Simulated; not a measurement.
# Simulated STM of Cr(110)-(2x1)-La surface alloy

Wanted: filled- and empty-state images of Cr(110)-(2x1)-La surface alloy.

Calculated with an electronic-structure code; plane-wave DFT, PBE-D3(BJ), built-in PAW, in the first sound run; inputs show where later runs differ.

## 1. Set-up

The cell holds 8 atoms: 7 Cr and 1 La. Its edges and angles: a = 4.988 Å, b = 2.494 Å, c = 24.497 Å, α = 90.0°, β = 90.0°, γ = 70.5°. Vacuum lies along c.

## 2. Relaxation

The structure is relaxed first, because levels and dipoles at a surface follow the positions of the outer atoms.

The input, input.yaml:

```yaml
crystal:
  lattice:
    - [4.9883063258, 0.0, 0.0]
    - [0.8313843876, 2.3515101531, 0.0]
    - [0.0, 0.0, 24.4974025895]
  atoms:
    - { symbol: Cr, position: [0.0, 0.0, 0.3469755607] }
    - { symbol: Cr, position: [0.5, 0.0, 0.3469755607] }
    - { symbol: Cr, position: [0.25, 0.5, 0.4301054976] }
    - { symbol: Cr, position: [0.75, 0.5, 0.4301054976] }
    - { symbol: Cr, position: [0.0, 0.0, 0.5132354344] }
    - { symbol: Cr, position: [0.5, 0.0, 0.5132354344] }
    - { symbol: Cr, position: [0.25, 0.5, 0.5963653712] }
    - { symbol: La, position: [0.75, 0.5, 0.6530244393] }
kpoints:
  mp_grid: { grid: [6, 12, 1] }
hamiltonian:
  xc: pbe
  dispersion: d3bj
scf:
  occupations: { method: fermi_dirac, width: 0.1 }
  convergence: { dr2_threshold: 1.0e-08 }
efield:
  axis: 3
  dipole_correction: true
  ramp_position: 0.97
  ramp_width: 0.06
relax:
  f_tol: 0.015
  max_steps: 90
  constraints: [{ sites: [0, 1, 2, 3] }]
output:
  write_potential: true
  write_density: true
  volumetric_format: npy
```

The run is started by

```console
> dft run input.yaml --threads 4 --pin off --max-ram 6144MiB --backend cpu --events-out ev --progress --plain --runs-dir out
```

Numbers of over 12 decimals in the logs are rounded to 6 here.

What it wrote:

```text
Engine: dft, x86_64-unknown-linux-gnu
Pseudopotentials: kind: paw
Pseudopotential: Cr, paw, valence charge 14, recommended cutoff 420 eV (normal), Cr.paw
Pseudopotential: La, paw, valence charge 11, recommended cutoff 420 eV (normal), La.paw
Functional definition: PBE
  parameter kappa = 0.804
  parameter beta = 0.066725
  exchange = pbe_x(kappa = kappa, mu = beta*pi^2/3)
  correlation = pbe_c(beta = beta)
Crystal: 8 atoms, lattice volume = 287.356 Å³
Basis set: ecut = 420 eV, 5595 PW (Γ), exchange–correlation on 72×36×360 points (8 copies of the dense FFT grid, shifted against one another)
Bands: 66, of which v1, the nominal top of the filled ones, is band 55 counted from 1 (54 counted from 0)
Symmetry: 2 space group operations
Space group: P2 (ITA 3), of the structure as read, at distance tolerance 6.6e-5 Å
k-points: 38 of 72
Non-local potential: Cr, projectors of the file, l = 0: 3, l = 1: 2, l = 2: 3, l = 3: 1
Non-local potential: La, projectors of the file, l = 0: 3, l = 1: 2, l = 2: 2, l = 3: 3
PAW form: soft (Blöchl's): semilocal exchange-correlation on the pseudo side does not see the compensation charge
PAW one-centre angular grid: Cr, 590 points (default); XC on 64 Gauss nodes
PAW one-centre angular grid: La, 590 points (default); XC on 64 Gauss nodes
Initial density: superposition of atomic densities (neutral atoms: chi_scale 0, normalization atom), corrected by the library's trained network
Initial wavefunctions: pseudopotential atomic-orbital guess
Functional: x = pbe(κ = 0.804, μ = 0.219515), c = pbe(β = 0.066725)
SCF iter   1: F=—  HF=-29891.220138 eV  |F-HF|=—  |Δ(HF+E_count)|=         —  Δρ=2.01e-2  dr2=6.23e0  ethr=1.77e-3  p=0.055 e·Å  D=3.49e-2 V/Å  ΔV_dip=-0.86 eV  dr2_dipole=1.04e0  V_vac-E_F(+/−)=3.70/4.56 eV  ⟨swp⟩=9.4  Hψ=12055  notcnv=0
efield: sawtooth ramp at fractional position 0.9700 (set: `efield.ramp_position`, or a place that a band, a saddle search or an elastic batch's reference lends), width 0.0600; the density the first Hamiltonian is built on has a dipole p = 0.055 e·Å; the dipole correction subtracts the counter field D = 3.49e-2 V/Å, which shifts the + side's vacuum level by -0.86 eV against the − side's; the planar-averaged density in the ramp window peaks in size at 3.3e-5 e/Å³
preconditioner: auto → LDOS  [metal: Δε(μ)=0.029 eV  Ē_g=4.508 eV  σ=0.100 eV  W_gap=0.07  n_scr=48 (ndim 8)  ℏωp=15.6 eV  f_vac=0.552  D(μ)=9.70/eV (n_scr^D=52)  β→1.0]
SCF iter   2: F=—  HF=-29891.129892 eV  |F-HF|=—  |Δ(HF+E_count)|=   9.02e-2  Δρ=7.91e-3  dr2=2.76e-1  ethr=1.77e-3  p=0.152 e·Å  D=9.59e-2 V/Å  ΔV_dip=-2.35 eV  dr2_dipole=1.65e-3  V_vac-E_F(+/−)=2.48/4.83 eV  ⟨swp⟩=2.9  Hψ=3324  notcnv=0
SCF iter   3: F=—  HF=-29891.125016 eV  |F-HF|=—  |Δ(HF+E_count)|=   4.88e-3  Δρ=5.61e-3  dr2=1.51e-1  ethr=2.53e-4  p=0.146 e·Å  D=9.17e-2 V/Å  ΔV_dip=-2.25 eV  dr2_dipole=9.56e-3  V_vac-E_F(+/−)=2.58/4.83 eV  ⟨swp⟩=2.8  Hψ=3953  notcnv=0
SCF iter   4: F=—  HF=-29891.118622 eV  |F-HF|=—  |Δ(HF+E_count)|=   6.39e-3  Δρ=7.02e-4  dr2=3.49e-3  ethr=1.38e-4  p=0.152 e·Å  D=9.58e-2 V/Å  ΔV_dip=-2.35 eV  dr2_dipole=9.42e-5  V_vac-E_F(+/−)=2.51/4.85 eV  ⟨swp⟩=1.9  Hψ=3070  notcnv=0
SCF iter   5: F=—  HF=-29891.118708 eV  |F-HF|=—  |Δ(HF+E_count)|=   8.66e-5  Δρ=2.53e-4  dr2=3.04e-4  ethr=3.20e-6  p=0.156 e·Å  D=9.80e-2 V/Å  ΔV_dip=-2.40 eV  dr2_dipole=1.81e-5  V_vac-E_F(+/−)=2.47/4.87 eV  ⟨swp⟩=2.8  Hψ=4045  notcnv=0
SCF iter   6: F=—  HF=-29891.118754 eV  |F-HF|=—  |Δ(HF+E_count)|=   4.51e-5  Δρ=2.02e-4  dr2=1.38e-4  ethr=2.79e-7  p=0.157 e·Å  D=9.91e-2 V/Å  ΔV_dip=-2.43 eV  dr2_dipole=4.13e-10  V_vac-E_F(+/−)=2.45/4.88 eV  ⟨swp⟩=3.2  Hψ=5444  notcnv=0
SCF iter   7: F=—  HF=-29891.118718 eV  |F-HF|=—  |Δ(HF+E_count)|=   3.60e-5  Δρ=1.18e-4  dr2=7.34e-5  ethr=1.26e-7  p=0.158 e·Å  D=9.96e-2 V/Å  ΔV_dip=-2.44 eV  dr2_dipole=1.44e-6  V_vac-E_F(+/−)=2.44/4.88 eV  ⟨swp⟩=2.3  Hψ=3820  notcnv=0
SCF iter   8: F=—  HF=-29891.118669 eV  |F-HF|=—  |Δ(HF+E_count)|=   4.88e-5  Δρ=1.87e-5  dr2=1.49e-6  ethr=6.73e-8  p=0.159 e·Å  D=9.99e-2 V/Å  ΔV_dip=-2.45 eV  dr2_dipole=4.79e-8  V_vac-E_F(+/−)=2.44/4.88 eV  ⟨swp⟩=1.8  Hψ=2682  notcnv=0
SCF iter   9: F=—  HF=-29891.118975 eV  |F-HF|=—  |Δ(HF+E_count)|=   3.06e-4  Δρ=1.70e-5  dr2=1.33e-6  ethr=1.36e-9  p=0.159 e·Å  D=1.00e-1 V/Å  ΔV_dip=-2.45 eV  dr2_dipole=3.94e-8  V_vac-E_F(+/−)=2.43/4.88 eV  ⟨swp⟩=3.9  Hψ=5930  notcnv=0
SCF iter  10: F=—  HF=-29891.118975 eV  |F-HF|=—  |Δ(HF+E_count)|=   1.08e-8  Δρ=7.92e-6  dr2=3.61e-7  ethr=1.22e-9  p=0.159 e·Å  D=1.00e-1 V/Å  ΔV_dip=-2.45 eV  dr2_dipole=2.83e-8  V_vac-E_F(+/−)=2.43/4.88 eV  ⟨swp⟩=1.9  Hψ=3118  notcnv=0
SCF iter  11: F=—  HF=-29891.118975 eV  |F-HF|=—  |Δ(HF+E_count)|=   1.11e-8  Δρ=1.44e-6  dr2=2.09e-8  ethr=3.31e-10  p=0.159 e·Å  D=1.00e-1 V/Å  ΔV_dip=-2.45 eV  dr2_dipole=7.74e-9  V_vac-E_F(+/−)=2.43/4.88 eV  ⟨swp⟩=2.5  Hψ=3490  notcnv=0
SCF iter  12: F=-29891.118975 eV  HF=-29891.118975 eV  |F-HF|=5.89e-9  |Δ(HF+E_count)|=   4.30e-9  Δρ=4.65e-7  dr2=5.24e-9  ethr=9.17e-12  p=0.159 e·Å  D=1.00e-1 V/Å  ΔV_dip=-2.45 eV  dr2_dipole=2.26e-9  V_vac-E_F(+/−)=2.43/4.88 eV  ⟨swp⟩=11.0  Hψ=19999  notcnv=0
SCF 1 converged in 12 iterations: F = -29891.118975 eV  dr2 = 5.24e-9
  greatest PAW one-centre occupation: 1.000 electrons in one spin orbital (limit 2), on the Cr atom at site 3 (counted from 0), in its partial waves of l = 0
relax step   1: F+E_penalty+E_count = -29891.11897478 eV  Δ(F+E_penalty+E_count) = +0.000e0 eV  max|allowed force component| = 1.287e0 eV/Å  Δτ_max = 0.0000 Å  (12 SCF iters, accepted)
Initial density: handed on by an earlier stage of this run
Initial wavefunctions: those handed on with the density
iter 1 solved again at ethr=3.03e-3 eV; its pass at ethr=3.10e-3 eV (dr2=3.30e0 eV) is discarded
SCF iter   1: F=—  HF=-29891.545056 eV  |F-HF|=—  |Δ(HF+E_count)|=         —  Δρ=1.45e-2  dr2=3.40e0  ethr=3.03e-3  p=0.159 e·Å  D=1.00e-1 V/Å  ΔV_dip=-2.45 eV  dr2_dipole=5.61e-2  V_vac-E_F(+/−)=2.49/4.94 eV  ⟨swp⟩=1.1  Hψ=9441  notcnv=0
efield: sawtooth ramp at fractional position 0.9700 (set: `efield.ramp_position`, or a place that a band, a saddle search or an elastic batch's reference lends), width 0.0600; the density the first Hamiltonian is built on has a dipole p = 0.159 e·Å; the dipole correction subtracts the counter field D = 1.00e-1 V/Å, which shifts the + side's vacuum level by -2.45 eV against the − side's; the planar-averaged density in the ramp window peaks in size at 1.1e-5 e/Å³
[...]
SCF iter   9: F=—  HF=-29891.546489 eV  |F-HF|=—  |Δ(HF+E_count)|=   1.91e-5  Δρ=1.14e-5  dr2=6.70e-7  ethr=1.42e-8  p=0.164 e·Å  D=1.03e-1 V/Å  ΔV_dip=-2.52 eV  dr2_dipole=5.07e-8  V_vac-E_F(+/−)=2.36/4.89 eV  ⟨swp⟩=2.3  Hψ=3970  notcnv=0
SCF iter  10: F=—  HF=-29891.546796 eV  |F-HF|=—  |Δ(HF+E_count)|=   3.08e-4  Δρ=2.77e-6  dr2=3.92e-8  ethr=6.15e-10  p=0.164 e·Å  D=1.03e-1 V/Å  ΔV_dip=-2.52 eV  dr2_dipole=1.09e-9  V_vac-E_F(+/−)=2.36/4.89 eV  ⟨swp⟩=3.6  Hψ=5421  notcnv=0
SCF iter  11: F=-29891.546797 eV  HF=-29891.546796 eV  |F-HF|=1.53e-8  |Δ(HF+E_count)|=   4.74e-8  Δρ=1.43e-6  dr2=8.39e-9  ethr=9.17e-12  p=0.164 e·Å  D=1.03e-1 V/Å  ΔV_dip=-2.52 eV  dr2_dipole=5.70e-11  V_vac-E_F(+/−)=2.36/4.89 eV  ⟨swp⟩=11.7  Hψ=21395  notcnv=0
SCF 3 converged in 11 iterations: F = -29891.546797 eV  dr2 = 8.39e-9
relax step   3: F+E_penalty+E_count = -29891.54679651 eV  Δ(F+E_penalty+E_count) = -1.708e-1 eV  max|allowed force component| = 4.630e-1 eV/Å  Δτ_max = 0.1941 Å  (11 SCF iters, accepted)
[...]
relax step   4: F+E_penalty+E_count = -29891.63597567 eV  Δ(F+E_penalty+E_count) = -8.918e-2 eV  max|allowed force component| = 2.060e-1 eV/Å  Δτ_max = 0.1951 Å  (11 SCF iters, accepted)
[...]
relax step   5: F+E_penalty+E_count = -29891.65134907 eV  Δ(F+E_penalty+E_count) = -1.537e-2 eV  max|allowed force component| = 1.082e-1 eV/Å  Δτ_max = 0.1279 Å  (10 SCF iters, accepted)
[...]
relax step   6: F+E_penalty+E_count = -29891.65297805 eV  Δ(F+E_penalty+E_count) = -1.629e-3 eV  max|allowed force component| = 1.909e-2 eV/Å  Δτ_max = 0.0188 Å  (10 SCF iters, accepted)
SCF iter   1: F=—  HF=-29891.652878 eV  |F-HF|=—  |Δ(HF+E_count)|=         —  Δρ=6.50e-4  dr2=4.61e-3  ethr=3.37e-5  p=0.157 e·Å  D=9.86e-2 V/Å  ΔV_dip=-2.42 eV  dr2_dipole=8.59e-4  V_vac-E_F(+/−)=2.47/4.89 eV  ⟨swp⟩=1.9  Hψ=3293  notcnv=0
efield: sawtooth ramp at fractional position 0.9700 (set: `efield.ramp_position`, or a place that a band, a saddle search or an elastic batch's reference lends), width 0.0600; the density the first Hamiltonian is built on has a dipole p = 0.157 e·Å; the dipole correction subtracts the counter field D = 9.86e-2 V/Å, which shifts the + side's vacuum level by -2.42 eV against the − side's; the planar-averaged density in the ramp window peaks in size at 5.7e-6 e/Å³
preconditioner: auto → LDOS  [metal: Δε(μ)=0.008 eV  Ē_g=4.668 eV  σ=0.100 eV  W_gap=0.02  n_scr=48 (ndim 8)  ℏωp=15.6 eV  f_vac=0.575  D(μ)=8.52/eV (n_scr^D=48)  β→1.0]
SCF iter   2: F=—  HF=-29891.652813 eV  |F-HF|=—  |Δ(HF+E_count)|=   6.59e-5  Δρ=3.49e-4  dr2=4.42e-4  ethr=4.23e-6  p=0.157 e·Å  D=9.88e-2 V/Å  ΔV_dip=-2.42 eV  dr2_dipole=5.12e-6  V_vac-E_F(+/−)=2.47/4.89 eV  ⟨swp⟩=1.1  Hψ=2892  notcnv=0
SCF iter   3: F=—  HF=-29891.652779 eV  |F-HF|=—  |Δ(HF+E_count)|=   3.38e-5  Δρ=2.09e-4  dr2=1.58e-4  ethr=4.06e-7  p=0.157 e·Å  D=9.89e-2 V/Å  ΔV_dip=-2.42 eV  dr2_dipole=1.57e-6  V_vac-E_F(+/−)=2.47/4.89 eV  ⟨swp⟩=3.1  Hψ=5206  notcnv=0
SCF iter   4: F=—  HF=-29891.652770 eV  |F-HF|=—  |Δ(HF+E_count)|=   9.12e-6  Δρ=2.33e-5  dr2=2.41e-6  ethr=1.45e-7  p=0.157 e·Å  D=9.89e-2 V/Å  ΔV_dip=-2.42 eV  dr2_dipole=6.45e-9  V_vac-E_F(+/−)=2.47/4.89 eV  ⟨swp⟩=2.0  Hψ=3281  notcnv=0
SCF iter   5: F=—  HF=-29891.653031 eV  |F-HF|=—  |Δ(HF+E_count)|=   2.62e-4  Δρ=6.10e-6  dr2=1.63e-7  ethr=2.21e-9  p=0.157 e·Å  D=9.89e-2 V/Å  ΔV_dip=-2.42 eV  dr2_dipole=5.47e-9  V_vac-E_F(+/−)=2.47/4.89 eV  ⟨swp⟩=3.2  Hψ=5190  notcnv=0
SCF iter   6: F=—  HF=-29891.653032 eV  |F-HF|=—  |Δ(HF+E_count)|=   1.46e-7  Δρ=3.25e-6  dr2=4.02e-8  ethr=1.49e-10  p=0.157 e·Å  D=9.89e-2 V/Å  ΔV_dip=-2.42 eV  dr2_dipole=1.40e-9  V_vac-E_F(+/−)=2.47/4.89 eV  ⟨swp⟩=3.1  Hψ=4834  notcnv=0
SCF iter   7: F=—  HF=-29891.653032 eV  |F-HF|=—  |Δ(HF+E_count)|=   4.69e-8  Δρ=1.92e-6  dr2=1.29e-8  ethr=9.17e-12  p=0.157 e·Å  D=9.89e-2 V/Å  ΔV_dip=-2.42 eV  dr2_dipole=1.46e-12  V_vac-E_F(+/−)=2.47/4.89 eV  ⟨swp⟩=11.7  Hψ=20508  notcnv=0
SCF iter   8: F=-29891.653032 eV  HF=-29891.653032 eV  |F-HF|=1.44e-9  |Δ(HF+E_count)|=   1.66e-9  Δρ=7.07e-7  dr2=1.85e-9  ethr=9.17e-12  p=0.157 e·Å  D=9.89e-2 V/Å  ΔV_dip=-2.42 eV  dr2_dipole=6.09e-11  V_vac-E_F(+/−)=2.47/4.89 eV  ⟨swp⟩=10.1  Hψ=16817  notcnv=0
SCF 7 converged in 8 iterations: F = -29891.653032 eV  dr2 = 1.85e-9
relax step   7: F+E_penalty+E_count = -29891.65303156 eV  Δ(F+E_penalty+E_count) = -5.351e-5 eV  max|allowed force component| = 5.853e-3 eV/Å  Δτ_max = 0.0044 Å  (8 SCF iters, accepted)
NSCF: frozen V_eff on 38 k-points
the band table was solved once a step of the walk had ended and its energy, with any forces and stress, was formed, with the checks that follow a solve (11380 applications of the Hamiltonian). They found nothing against the state; the energy, forces and stress were not computed again (output.eigenvalues in the input reference)
SCF converged after 8 iterations
Free energy (F): -29891.653032 eV
Harris-Foulkes:  -29891.653032 eV  (|F-HF|=1.44e-9)
Internal energy: -29891.367994 eV  (E = F + TS)
E sigma→0 (E₀):  -29891.510513 eV
Entropy (-TS):   -0.285037 eV (-35.630 meV/atom)
Fermi energy:    4.684361 eV
Dipole field:    D = 0.098902 V/Å  (p = 0.157058 e·Å, saw-weighted, corrected)
Work function:   Φ+ = 2.4680 eV   Φ− = 4.8909 eV
Levels:          The Fermi level and band energies are counted from a zero that moves with the ramp; work functions are not
--- Per-component energies (eV) ---
  E_band       = -2551.048113
  E_kinetic    = 2607.275340
  E_local      = -178056.593049  (includes V_loc(G=0)·N_el)
  E_nonlocal   = 652.989771
  E_hartree    = 87690.970163
  E_xc         = -1119.881043
  E_vxc        = -1398.701519  (∫ρ·V_xc dr)
  E_paw        = -13785.914283  (= ΣΔE_a)
  E_vpaw       = -1746.261555  (= ΣTr[D̂ρ^β])
  E_aug_tail   = 0.002578  (compensation charges beyond the density's cutoff)
  E_efield     = 0.007767  (sawtooth field / dipole correction)
  E_vefield    = 8.299337  (∫n·V_field dr)
  E_ewald      = 72122.841839
  E_disp       = -3.067076  (pairwise vdW)
  E_smearing   = -0.285037  (= −TS)
  E_closure    = -0.000000  (closes the sum)
  Σ components = -29891.653032   (vs F -29891.653032, Δ=0.00e0)
--- Forces (eV/Å), atoms counted from 1 ---
  atom   1  Cr    -0.01640926     0.10158074     0.79230668
  atom   2  Cr     0.01640926    -0.10158074     0.79230668
  atom   3  Cr     0.00000000     0.00000000    -0.58911601
  atom   4  Cr     0.00000000     0.00000000    -1.00522334
  atom   5  Cr     0.00585271     0.00063895     0.00451900
  atom   6  Cr    -0.00585271    -0.00063895     0.00451900
  atom   7  Cr     0.00000000     0.00000000     0.00534933
  atom   8  La     0.00000000     0.00000000    -0.00465788
  max |Σ_I F_I| component: 3.46e-6 eV/Å
--- Band table (eV; the first three rows and the last of 38) ---
  k-point 0: bands = [... 51 lower, 4.3319, 4.3367, 4.8171, 4.9939, 5.0618, 5.2332, 5.5432, 5.6045, ... 7 higher]
  k-point 1: bands = [... 51 lower, 4.0871, 4.2722, 4.7230, 4.8740, 4.9845, 5.0336, 5.2840, 5.4490, ... 7 higher]
  k-point 2: bands = [... 51 lower, 3.9851, 4.0877, 4.1569, 4.4605, 4.6770, 4.9926, 5.2076, 5.4183, ... 7 higher]
  k-point 37: bands = [... 51 lower, 4.1595, 4.1996, 4.2586, 4.6753, 4.9383, 4.9657, 5.0476, 5.2308, ... 7 higher]
--- Relaxed structure (7 steps of the walk, 7 accepted, 0 SCFs on fresh bases) ---
  F+E_penalty+E_count = -29891.65303156 eV   max|allowed force component| = 5.853e-3 eV/Å
  atoms:
    - { symbol: Cr, position: [0.0, 0.0, 0.3469755607] }
    - { symbol: Cr, position: [0.5, 0.0, 0.3469755607] }
    - { symbol: Cr, position: [0.25, 0.5, 0.430105] }
    - { symbol: Cr, position: [0.750000, 0.5, 0.430105] }
    - { symbol: Cr, position: [-0.00570426, -0.00891031, 0.509825] }
    - { symbol: Cr, position: [0.505704, 0.00891031, 0.509825] }
    - { symbol: Cr, position: [0.25, 0.5, 0.583862] }
    - { symbol: La, position: [0.750000, 0.5, 0.624863] }
```

Elapsed: 75 s, on 4 threads of Intel Xeon Platinum 8559C (Emerald Rapids), shared host; peak memory 1.1 GiB; 4.9 min of CPU time.

This run has no spin polarisation, although Cr can carry a moment.

The steps of the relaxation:

```
step  energy less that of the first step (eV)  largest force component (eV/Å)
   1                                   0.0000                          1.2867
   2                                  -0.2570                          0.7773
   3                                  -0.4278                          0.4630
   4                                  -0.5170                          0.2060
   5                                  -0.5324                          0.1082
   6                                  -0.5340                          0.0191
   7                                  -0.5341                          0.0059
```

The run keeps the 2 symmetry operations that it works with, so distortions that break them were not tested.

The atoms that moved most (Å):

```csv
atom,dx,dy,dz,length
La8,0.000,0.000,-0.690,0.690
Cr7,0.000,0.000,-0.306,0.306
Cr6,0.036,0.021,-0.084,0.093
Cr5,-0.036,-0.021,-0.084,0.093
```

Numbers from this step:

* energy at zero smearing: -29891.5105 eV
* work function, upper face: 2.468 eV
* work function, lower face: 4.891 eV
* dipole along the normal: 0.1571 e·Å
* step between the vacuum levels: -2.423 eV

The relaxation took 7 steps and lowered the energy by 0.53 eV; the largest force on the free atoms ends at 0.0059 eV/Å.

The work function of the upper face is 2.47 eV.

(Continued in part 2 of 4.)

[Logs are printed without paths, hosts, clocks, repeated set-up lines and the standing remarks that a program may print on its own settings, such as how far it seeks lower states.]

[Hosts, paths, dates, database ids (printed as entryN), source tags and the programs' standing remarks are cut or masked in the printed files.]
